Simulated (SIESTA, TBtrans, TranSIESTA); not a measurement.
## Transport through 5 layers of Pt in Au(100), on the host's in-plane sites (relaxed at zero bias, lead layers held)

A study of how the conductance of 5 layers of Pt in Au(100), on the host's in-plane sites (relaxed at zero bias, lead layers held) changes with the level of theory. The current runs along the third cell vector; the first and last atoms are layers of the leads.

Calculated with SIESTA 5.4.2, TranSIESTA 5.4.2 and TBtrans 5.4.2; PBE, numerical atomic orbitals (DZP), PseudoDojo norm-conserving files converted to PSML; other levels are named step by step, in the first sound run; inputs show where later runs differ.

Most raw output is cut from this account.

### Step 1. The structure

The cell holds 18 atoms: 13 Au and 5 Pt. Cell: a = 2.949 Å, b = 2.949 Å, c = 36.101 Å, α = 90.0°, β = 90.0°, γ = 90.0°. Regions: left electrode layer, 4 atoms (4 Au); scattering region, 10 atoms (5 Au and 5 Pt); right electrode layer, 4 atoms (4 Au). The structure's axis is c.

### Step 2. Relaxation with the leads held

The cell was put together by a script, and a conductance hangs on how the channel binds, so the channel relaxes first, in a cell of fixed length. The input lists the atoms that are held; the electrode layers are among them, since they must match the electrode run.

File RELAX.fdf:

```
SystemLabel RELAX
NumberOfAtoms 18
NumberOfSpecies 2
%block ChemicalSpeciesLabel
  1 79 Au
  2 78 Pt
%endblock ChemicalSpeciesLabel
LatticeConstant 1.0 Ang
%block LatticeVectors
  2.948635 0.000000 0.000000
  0.000000 2.948635 0.000000
  0.000000 0.000000 36.100792
%endblock LatticeVectors
AtomicCoordinatesFormat Ang
%block AtomicCoordinatesAndAtomicSpecies
  0.000000 0.000000 1.042500 1
  1.474318 1.474318 3.127500 1
  0.000000 0.000000 5.212500 1
  1.474318 1.474318 7.297500 1
  0.000000 0.000000 9.382500 1
  1.474318 1.474318 11.467500 1
  0.000000 0.000000 13.409579 2
  1.474318 1.474318 15.208738 2
  0.000000 0.000000 17.007896 2
  1.474318 1.474318 18.807055 2
  0.000000 0.000000 20.606213 2
  1.474318 1.474318 22.548292 1
  0.000000 0.000000 24.633292 1
  1.474318 1.474318 26.718292 1
  0.000000 0.000000 28.803292 1
  1.474318 1.474318 30.888292 1
  0.000000 0.000000 32.973292 1
  1.474318 1.474318 35.058292 1
%endblock AtomicCoordinatesAndAtomicSpecies
XC.Functional GGA
XC.Authors PBE
PAO.BasisSize DZP
PAO.EnergyShift 0.01 Ry
PAO.SplitNorm 0.15
Mesh.Cutoff 300 Ry
ElectronicTemperature 800 K
Spin non-polarized
MaxSCFIterations 100
SCF.MustConverge false
SCF.DM.Tolerance 0.0002
SCF.H.Tolerance 0.002 eV
SCF.Mixer.Method Pulay
SCF.Mixer.Weight 0.05
SCF.Mixer.History 10
WriteMullikenPop 1
%block kgrid.MonkhorstPack
  10 0 0 0.0
  0 10 0 0.0
  0 0 2 0.0
%endblock kgrid.MonkhorstPack
Diag.ParallelOverK true
MD.TypeOfRun Broyden
MD.Steps 40
MD.MaxForceTol 0.05 eV/Ang
MD.MaxDispl 0.15 Ang
Geometry.Must.Converge false
WriteForces true
WriteMDXmol true
%block Geometry.Constraints
  atom [1 -- 4]
  atom [15 -- 18]
%endblock Geometry.Constraints
```

Run with:

```console
> OMP_NUM_THREADS=1 mpirun -n 4 siesta RELAX.fdf > relax.out
```

The job ended after 12 min (4 MPI ranks of Arm Neoverse V1, shared host; peak memory 0.93 GiB).

Relaxation path:

```
step  energy less that of the first step (eV)
   1                                   0.0000
   2                                  -0.0056
   3                                  -0.0145
   4                                  -0.0174
   5                                  -0.0181
   6                                  -0.0217
   7                                  -0.0218
```

The atoms that moved most (Å):

```
atom     dx     dy      dz  length
 Au6  0.000  0.000  -0.067   0.067
Au12  0.000  0.000   0.065   0.065
 Pt7  0.000  0.000  -0.045   0.045
Pt11  0.000  0.000   0.044   0.044
Au13  0.000  0.000   0.033   0.033
 Au5  0.000  0.000  -0.030   0.030
Au14  0.000  0.000   0.014   0.014
 Pt8  0.000  0.000  -0.010   0.010
```

Final coordinates:

```xyz
18
Lattice="2.9486 0.0000 0.0000 0.0000 2.9486 0.0000 0.0000 0.0000 36.1008" Properties=species:S:1:pos:R:3 pbc="T T T"
Au    0.0000    0.0000    1.0425
Au    1.4743    1.4743    3.1275
Au    0.0000    0.0000    5.2125
Au    1.4743    1.4743    7.2975
Au    0.0000    0.0000    9.3529
Au    1.4743    1.4743   11.4002
Pt    0.0000    0.0000   13.3642
Pt    1.4743    1.4743   15.1989
Pt    0.0000    0.0000   17.0064
Pt    1.4743    1.4743   18.8141
Pt    0.0000    0.0000   20.6506
Au    1.4743    1.4743   22.6136
Au    0.0000    0.0000   24.6662
Au    1.4743    1.4743   26.7321
Au    0.0000    0.0000   28.8033
Au    1.4743    1.4743   30.8883
Au    0.0000    0.0000   32.9733
Au    1.4743    1.4743   35.0583
```

This step gave:

| Item | Value |
| --- | --- |
| free energy | -70171.6008 eV |
| Fermi energy | -1.734 eV |
| orbitals | 342 |
| largest force component on a free atom | 0.02929 eV/Å |
| geometry steps | 8 |

The path lists 7 of the run's 8 geometries; the energy of the last one is missing from the table. From the first geometry to the last the energy changes by -0.0221 eV.

### Step 3. One principal layer of the lead

This step: PBE, numerical atomic orbitals (DZP), PseudoDojo norm-conserving files converted to PSML; periodic bulk run (SIESTA 5.4.2).

System of this step: principal layer of the lead. The cell holds 4 atoms: 4 Au. Cell: a = 2.949 Å, b = 2.949 Å, c = 8.340 Å, α = 90.0°, β = 90.0°, γ = 90.0°. The structure's axis is c.

The half-infinite leads enter through self-energies, which come from the Hamiltonian of one bulk principal layer. This run also gives the lead's Fermi level, to which the junction is matched.

File ELEC.fdf:

```
SystemLabel ELEC
NumberOfAtoms 4
NumberOfSpecies 2
%block ChemicalSpeciesLabel
  1 79 Au
  2 78 Pt
%endblock ChemicalSpeciesLabel
LatticeConstant 1.0 Ang
%block LatticeVectors
  2.948635 0.000000 0.000000
  0.000000 2.948635 0.000000
  0.000000 0.000000 8.340000
%endblock LatticeVectors
AtomicCoordinatesFormat Ang
%block AtomicCoordinatesAndAtomicSpecies
  0.000000 0.000000 1.042500 1
  1.474318 1.474318 3.127500 1
  0.000000 0.000000 5.212500 1
  1.474318 1.474318 7.297500 1
%endblock AtomicCoordinatesAndAtomicSpecies
XC.Functional GGA
XC.Authors PBE
PAO.BasisSize DZP
PAO.EnergyShift 0.01 Ry
PAO.SplitNorm 0.15
Mesh.Cutoff 300 Ry
ElectronicTemperature 300 K
Spin non-polarized
MaxSCFIterations 200
SCF.MustConverge true
SCF.DM.Tolerance 0.0001
SCF.H.Tolerance 0.001 eV
SCF.Mixer.Method Pulay
SCF.Mixer.Weight 0.05
SCF.Mixer.History 10
WriteMullikenPop 1
%block kgrid.MonkhorstPack
  10 0 0 0.0
  0 10 0 0.0
  0 0 12 0.0
%endblock kgrid.MonkhorstPack
Diag.ParallelOverK true
TS.HS.Save true
TS.DE.Save true
```

Run with:

```console
> OMP_NUM_THREADS=1 mpirun -n 4 siesta ELEC.fdf > dzp.lead.out
```

It took 11 s on 4 MPI ranks; peak memory 0.68 GiB.

This step gave:

- free energy: -16125.9085 eV
- Fermi energy: -1.555 eV
- orbitals: 76
- largest coupling past the next principal layer: 0 eV

SIESTA lists orbital radii in bohr. The longest on the lead's atoms, 6.13 bohr, is 3.24 Å, so two such orbitals overlap up to 6.49 Å; the nearest atoms of layers two apart are 10.63 Å apart. The projectors of the pseudopotentials let the Hamiltonian reach a little farther than the overlap.

A principal layer may touch only the next one. The stored Hamiltonian has no element past the next layer.

### Step 4. Self-consistent junction, 0 V, case PBE, DZP

This step: PBE, numerical atomic orbitals (DZP), PseudoDojo norm-conserving files converted to PSML; open system by non-equilibrium Green functions (TranSIESTA 5.4.2).

System of this step: 5 layers of Pt in Au(100), on the host's in-plane sites as built, then relaxed. The cell holds 18 atoms: 13 Au and 5 Pt. Cell: a = 2.949 Å, b = 2.949 Å, c = 36.101 Å, α = 90.0°, β = 90.0°, γ = 90.0°. Regions: left electrode layer, 4 atoms (4 Au); scattering region, 10 atoms (5 Au and 5 Pt); right electrode layer, 4 atoms (4 Au). The structure's axis is c.

The scattering region is made self-consistent with the leads attached; the density comes from a contour in the complex plane, and the charge is free to flow in or out.

File DEV.fdf:

```
SystemLabel DEV
NumberOfAtoms 18
NumberOfSpecies 2
%block ChemicalSpeciesLabel
  1 79 Au
  2 78 Pt
%endblock ChemicalSpeciesLabel
LatticeConstant 1.0 Ang
%block LatticeVectors
  2.948635 0.000000 0.000000
  0.000000 2.948635 0.000000
  0.000000 0.000000 36.100792
%endblock LatticeVectors
AtomicCoordinatesFormat Ang
%block AtomicCoordinatesAndAtomicSpecies
  0.000000 0.000000 1.042500 1
  1.474318 1.474318 3.127500 1
  0.000000 0.000000 5.212500 1
  1.474318 1.474318 7.297500 1
  0.000001 0.000001 9.352948 1
  1.474318 1.474318 11.400217 1
  0.000000 0.000000 13.364208 2
  1.474318 1.474318 15.198900 2
  0.000000 0.000000 17.006402 2
  1.474318 1.474318 18.814143 2
  0.000000 0.000000 20.650567 2
  1.474318 1.474318 22.613630 1
  0.000001 0.000001 24.666155 1
  1.474318 1.474318 26.732148 1
  0.000000 0.000000 28.803292 1
  1.474318 1.474318 30.888292 1
  0.000000 0.000000 32.973292 1
  1.474318 1.474318 35.058292 1
%endblock AtomicCoordinatesAndAtomicSpecies
XC.Functional GGA
XC.Authors PBE
PAO.BasisSize DZP
PAO.EnergyShift 0.01 Ry
PAO.SplitNorm 0.15
Mesh.Cutoff 300 Ry
ElectronicTemperature 300 K
Spin non-polarized
MaxSCFIterations 200
SCF.MustConverge true
SCF.DM.Tolerance 0.002
SCF.H.Tolerance 0.03 eV
TS.SCF.DM.Tolerance 0.0001
TS.SCF.H.Tolerance 2.205e-04 Ry
SCF.Mixer.Method Pulay
SCF.Mixer.Weight 0.05
SCF.Mixer.History 10
WriteMullikenPop 1
%block kgrid.MonkhorstPack
  10 0 0 0.0
  0 10 0 0.0
  0 0 2 0.0
%endblock kgrid.MonkhorstPack
%block TS.Elecs
  Left
  Right
%endblock TS.Elecs
%block TS.Elec.Left
  HS ELEC.TSHS
  DM-init bulk
  chemical-potential Left
  semi-inf-direction -A3
  electrode-position 1
  bulk true
  Eta 0.0001 eV
  Out-of-core true
  tbt.Out-of-core false
%endblock TS.Elec.Left
%block TS.Elec.Right
  HS ELEC.TSHS
  DM-init bulk
  chemical-potential Right
  semi-inf-direction +A3
  electrode-position end -1
  bulk true
  Eta 0.0001 eV
  Out-of-core true
  tbt.Out-of-core false
%endblock TS.Elec.Right
%block TS.ChemPots
  Left
  Right
%endblock TS.ChemPots
%block TS.ChemPot.Left
  mu V/2
  contour.eq
    begin
      C-Left
      T-Left
    end
%endblock TS.ChemPot.Left
%block TS.Contour.C-Left
  part circle
  from -130.0 eV + V/2 to -10 kT + V/2
  points 40
  method g-legendre
%endblock TS.Contour.C-Left
%block TS.Contour.T-Left
  part tail
  from prev to inf
  points 10
  method g-fermi
%endblock TS.Contour.T-Left
%block TS.ChemPot.Right
  mu -V/2
  contour.eq
    begin
      C-Right
      T-Right
    end
%endblock TS.ChemPot.Right
%block TS.Contour.C-Right
  part circle
  from -130.0 eV - V/2 to -10 kT - V/2
  points 40
  method g-legendre
%endblock TS.Contour.C-Right
%block TS.Contour.T-Right
  part tail
  from prev to inf
  points 10
  method g-fermi
%endblock TS.Contour.T-Right
TS.Elecs.Neglect.Principal true
TS.Contours.Eq.Pole 2.5 eV
%block TS.Contours.nEq
  neq
%endblock TS.Contours.nEq
%block TS.Contour.nEq.neq
  part line
  from -|V|/2 - 5 kT to |V|/2 + 5 kT
  delta 0.02 eV
  method mid-rule
%endblock TS.Contour.nEq.neq
Diag.ParallelOverK true
SaveElectrostaticPotential true
DM.UseSaveDM true
SolutionMethod transiesta
TS.Voltage 0 eV
TS.SCF.dQ.Converge false
TS.Contours.nEq.Eta 0.005 eV
```

Run with:

```console
> OMP_NUM_THREADS=1 mpirun -n 4 siesta DEV.fdf > dzp.scf0.out
```

The job ended after 4.1 min (4 MPI ranks; peak memory 0.92 GiB).

This step gave:

```
orbitals                         : 342
excess charge of the open region : 0.0104 e
```

The open region is not held to a fixed charge; it ends 0.010 electron over neutrality, which is small.

### Step 5. T(E) at 0 V, case PBE, DZP

This step: PBE, numerical atomic orbitals (DZP), PseudoDojo norm-conserving files converted to PSML; open system by non-equilibrium Green functions (TBtrans 5.4.2).

With the Hamiltonian fixed, the transmission follows on an energy grid along the real axis; no further self-consistency is needed.

File TBT.fdf:

```
TS.Voltage 0 eV
%block TBT.k
  18 0 0 0.0
  0 18 0 0.0
  0 0 1 0.0
%endblock TBT.k
%block TBT.Contour.line
  from -1.02 eV to 1.02 eV
  delta 0.04 eV
  method mid-rule
%endblock TBT.Contour.line
TBT.T.Bulk true
TBT.DOS.Gf true
TBT.T.Eig 0
TBT.Elecs.Eta 0.0001 eV
%include DEV.fdf
```

Run with:

```console
> OMP_NUM_THREADS=1 mpirun -n 4 tbtrans TBT.fdf > dzp.tbt0.out
```

Run time: 1.8 min. Hardware: 4 MPI ranks; peak memory 0.18 GiB.

This step gave:

```
transmission at the Fermi level : 0.6368
open channels of the lead       : 0.9287
conductance                     : 0.6392 G₀
conductance per area            : 5.70e14 S/m²
```

One spin. Transmission against energy, zero at the Fermi level:

```
energy (eV)  transmission
     -1.000         0.368
     -0.920         0.375
     -0.800         0.408
     -0.720         0.475
     -0.600         0.589
     -0.520         0.593
     -0.440         0.617
     -0.320         0.622
     -0.240         0.631
     -0.160         0.626
     -0.040         0.636
      0.000         0.637
      0.040         0.634
      0.160         0.676
      0.240         0.741
      0.320         0.776
      0.440         0.811
      0.520         0.855
      0.600         0.875
      0.640         0.877
      0.720         0.868
      0.800         0.844
      0.920         0.848
      1.000         0.852
```

At the mean Fermi level; k in fractions of b1, b2. Transmission by k, the first 40 of 164 rows:

```
      k1       k2    weight         t
 -0.4444        0  0.006173    0.8463
 -0.3889        0  0.006173    0.9976
 -0.3333        0  0.006173    0.9986
 -0.2778        0  0.006173    0.9972
 -0.2222        0  0.006173    0.9986
 -0.1667        0  0.006173     0.996
 -0.1111        0  0.006173    0.9643
-0.05556        0  0.006173    0.9973
       0        0  0.003086    0.9979
     0.5        0  0.003086  9.39e-11
 -0.4444  0.05556  0.006173    0.2594
 -0.3889  0.05556  0.006173    0.7412
 -0.3333  0.05556  0.006173    0.8412
 -0.2778  0.05556  0.006173    0.8688
 -0.2222  0.05556  0.006173   0.03187
 -0.1667  0.05556  0.006173    0.6806
 -0.1111  0.05556  0.006173    0.9301
-0.05556  0.05556  0.006173     0.924
       0  0.05556  0.006173    0.9973
 0.05556  0.05556  0.006173     0.924
  0.1111  0.05556  0.006173    0.9301
  0.1667  0.05556  0.006173    0.6806
  0.2222  0.05556  0.006173   0.03187
  0.2778  0.05556  0.006173    0.8688
  0.3333  0.05556  0.006173    0.8412
  0.3889  0.05556  0.006173    0.7412
  0.4444  0.05556  0.006173    0.2594
     0.5  0.05556  0.006173  3.31e-11
 -0.4444   0.1111  0.006173   0.08049
 -0.3889   0.1111  0.006173    0.9931
 -0.3333   0.1111  0.006173    0.9924
 -0.2778   0.1111  0.006173    0.9947
 -0.2222   0.1111  0.006173    0.9994
 -0.1667   0.1111  0.006173    0.9884
 -0.1111   0.1111  0.006173    0.9713
-0.05556   0.1111  0.006173    0.9301
       0   0.1111  0.006173    0.9643
 0.05556   0.1111  0.006173    0.9301
  0.1111   0.1111  0.006173    0.9713
  0.1667   0.1111  0.006173    0.9884
```

Mulliken DOS an atom, one spin over height of the atomic layer and energy from the Fermi level.

Values in states/eV, 22 rows by 10 columns, each cell a mean:
```
0.13 0.10 0.13 0.11 0.10 0.11 0.13 0.09 0.12 0.15
0.13 0.09 0.13 0.11 0.10 0.11 0.13 0.09 0.12 0.14
0.14 0.10 0.13 0.12 0.11 0.12 0.13 0.10 0.13 0.15
0.14 0.10 0.14 0.13 0.12 0.13 0.14 0.10 0.14 0.17
0.14 0.10 0.15 0.15 0.13 0.15 0.15 0.10 0.13 0.17
0.12 0.10 0.19 0.23 0.19 0.23 0.19 0.10 0.12 0.14
0.12 0.10 0.18 0.20 0.16 0.19 0.18 0.10 0.11 0.13
0.13 0.11 0.27 0.33 0.32 0.33 0.27 0.11 0.12 0.13
0.13 0.13 0.40 0.54 0.55 0.54 0.39 0.12 0.12 0.14
0.13 0.14 0.53 0.70 0.71 0.69 0.53 0.13 0.12 0.14
0.13 0.11 0.33 0.39 0.38 0.39 0.33 0.11 0.12 0.14
0.12 0.11 0.38 0.49 0.46 0.49 0.38 0.11 0.12 0.14
0.11 0.11 0.39 0.53 0.42 0.53 0.39 0.11 0.11 0.15
0.12 0.14 0.67 0.97 0.76 0.98 0.67 0.14 0.11 0.14
0.12 0.15 0.61 0.62 0.65 0.62 0.61 0.15 0.12 0.14
0.13 0.22 1.00 1.11 1.00 1.11 1.00 0.22 0.13 0.13
0.11 0.15 0.54 0.50 0.36 0.50 0.53 0.15 0.11 0.12
0.11 0.16 0.55 0.45 0.34 0.45 0.55 0.16 0.11 0.12
0.11 0.17 0.54 0.50 0.37 0.50 0.54 0.17 0.10 0.13
0.11 0.20 0.77 0.70 0.49 0.70 0.77 0.19 0.11 0.13
0.12 0.24 0.65 0.45 0.38 0.46 0.66 0.24 0.11 0.13
0.12 0.20 0.59 0.51 0.56 0.51 0.59 0.20 0.11 0.13
```
Columns: height of the atomic layer (Å) from 9.35 to 26.7 (not evenly spaced); rows upwards: energy from the Fermi level (eV) from -1 to 1.

One spin. Open channels of the lead against energy, zero at the Fermi level:

energy (eV), open channels of the lead and a bar from the least value:
```
   -1.000       0.78 
   -0.920       0.81 ###
   -0.880       0.81 ###
   -0.800       0.83 ######
   -0.720       0.83 ######
   -0.640       0.87 ##########
   -0.600       0.87 ###########
   -0.520       0.87 ###########
   -0.440       0.87 ###########
   -0.360       0.87 ##########
   -0.320       0.88 ############
   -0.240       0.90 ###############
   -0.160       0.90 ###############
   -0.120       0.93 ##################
   -0.040       0.93 ##################
    0.000       0.93 ##################
    0.040       0.93 ##################
    0.120       0.95 #####################
    0.160       0.95 #####################
    0.240       0.95 #####################
    0.320       0.98 ########################
    0.360       0.99 ##########################
    0.440       0.97 #######################
    0.520       0.98 ########################
    0.600       1.03 ##############################
    0.640       1.03 ##############################
    0.720       1.03 ##############################
    0.800       0.98 ########################
    0.880       1.03 ##############################
    0.920       1.03 ##############################
    1.000       1.03 ##############################
```

One spin; device region. Table of density of states, device by energy, zero at the Fermi level; read off at these points:

```
energy (eV)  density of states, device (states/eV)
     -1.000                                   3.56
     -0.920                                   3.20
     -0.880                                   4.05
     -0.800                                   5.70
     -0.720                                   3.02
     -0.640                                   3.30
     -0.600                                   2.97
     -0.520                                   2.64
     -0.440                                   6.25
     -0.400                                   6.62
     -0.360                                   3.40
     -0.320                                   3.59
     -0.240                                   4.41
     -0.200                                   4.99
     -0.160                                   2.48
     -0.120                                   2.90
     -0.040                                   2.84
      0.000                                   2.44
      0.040                                   2.56
      0.120                                   2.17
      0.160                                   5.71
      0.240                                   2.19
      0.320                                   2.25
      0.360                                   1.47
      0.440                                   1.50
      0.520                                   1.49
      0.600                                   1.38
      0.640                                   1.36
      0.720                                   1.30
      0.800                                   1.15
      0.880                                   1.15
      0.920                                   1.17
      1.000                                   1.17
```

The conductance is 0.639 G0. By hand: With G0 = 2e²/h = 77.48 µS, G = 0.639 × 77.48 µS = 49.5 µS, a resistance of 20.2 kΩ a cell. Per area that is a resistance of 0.00176 Ω µm², or 0.550 fΩ m² once the contact resistance of the lead's 0.9309 channels (thermal mean) is taken off.

### Step 6. The junction at zero bias, case energy shift 0.02 Ry

This step: PBE, numerical atomic orbitals (DZP), PseudoDojo norm-conserving files converted to PSML; open system by non-equilibrium Green functions (TranSIESTA 5.4.2).

Changed here: energy shift 0.02 Ry. The energy shift sets how far the orbitals reach: a smaller one gives longer tails, which matter for tunnelling. The electrode was run again at this level first.

DEV.fdf: that of step 4 with these lines changed.

```diff
@@ -37,3 +37,3 @@
 PAO.BasisSize DZP
-PAO.EnergyShift 0.01 Ry
+PAO.EnergyShift 0.02 Ry
 PAO.SplitNorm 0.15
```

Run with:

```console
> OMP_NUM_THREADS=1 mpirun -n 4 siesta DEV.fdf > short.scf0.out
```

It took 3.5 min on 4 MPI ranks; peak memory 0.88 GiB.

The open region is not held to a fixed charge; it ends 0.0089 electron over neutrality, which is small.

(Continued in part 2 of 2.)

[Logs are printed without paths, hosts, clocks, repeated set-up lines and the standing remarks that a program may print on its own settings, such as how far it seeks lower states.]

[Hosts, paths, dates, database ids (printed as entryN), source tags and the programs' standing remarks are cut or masked in the printed files.]
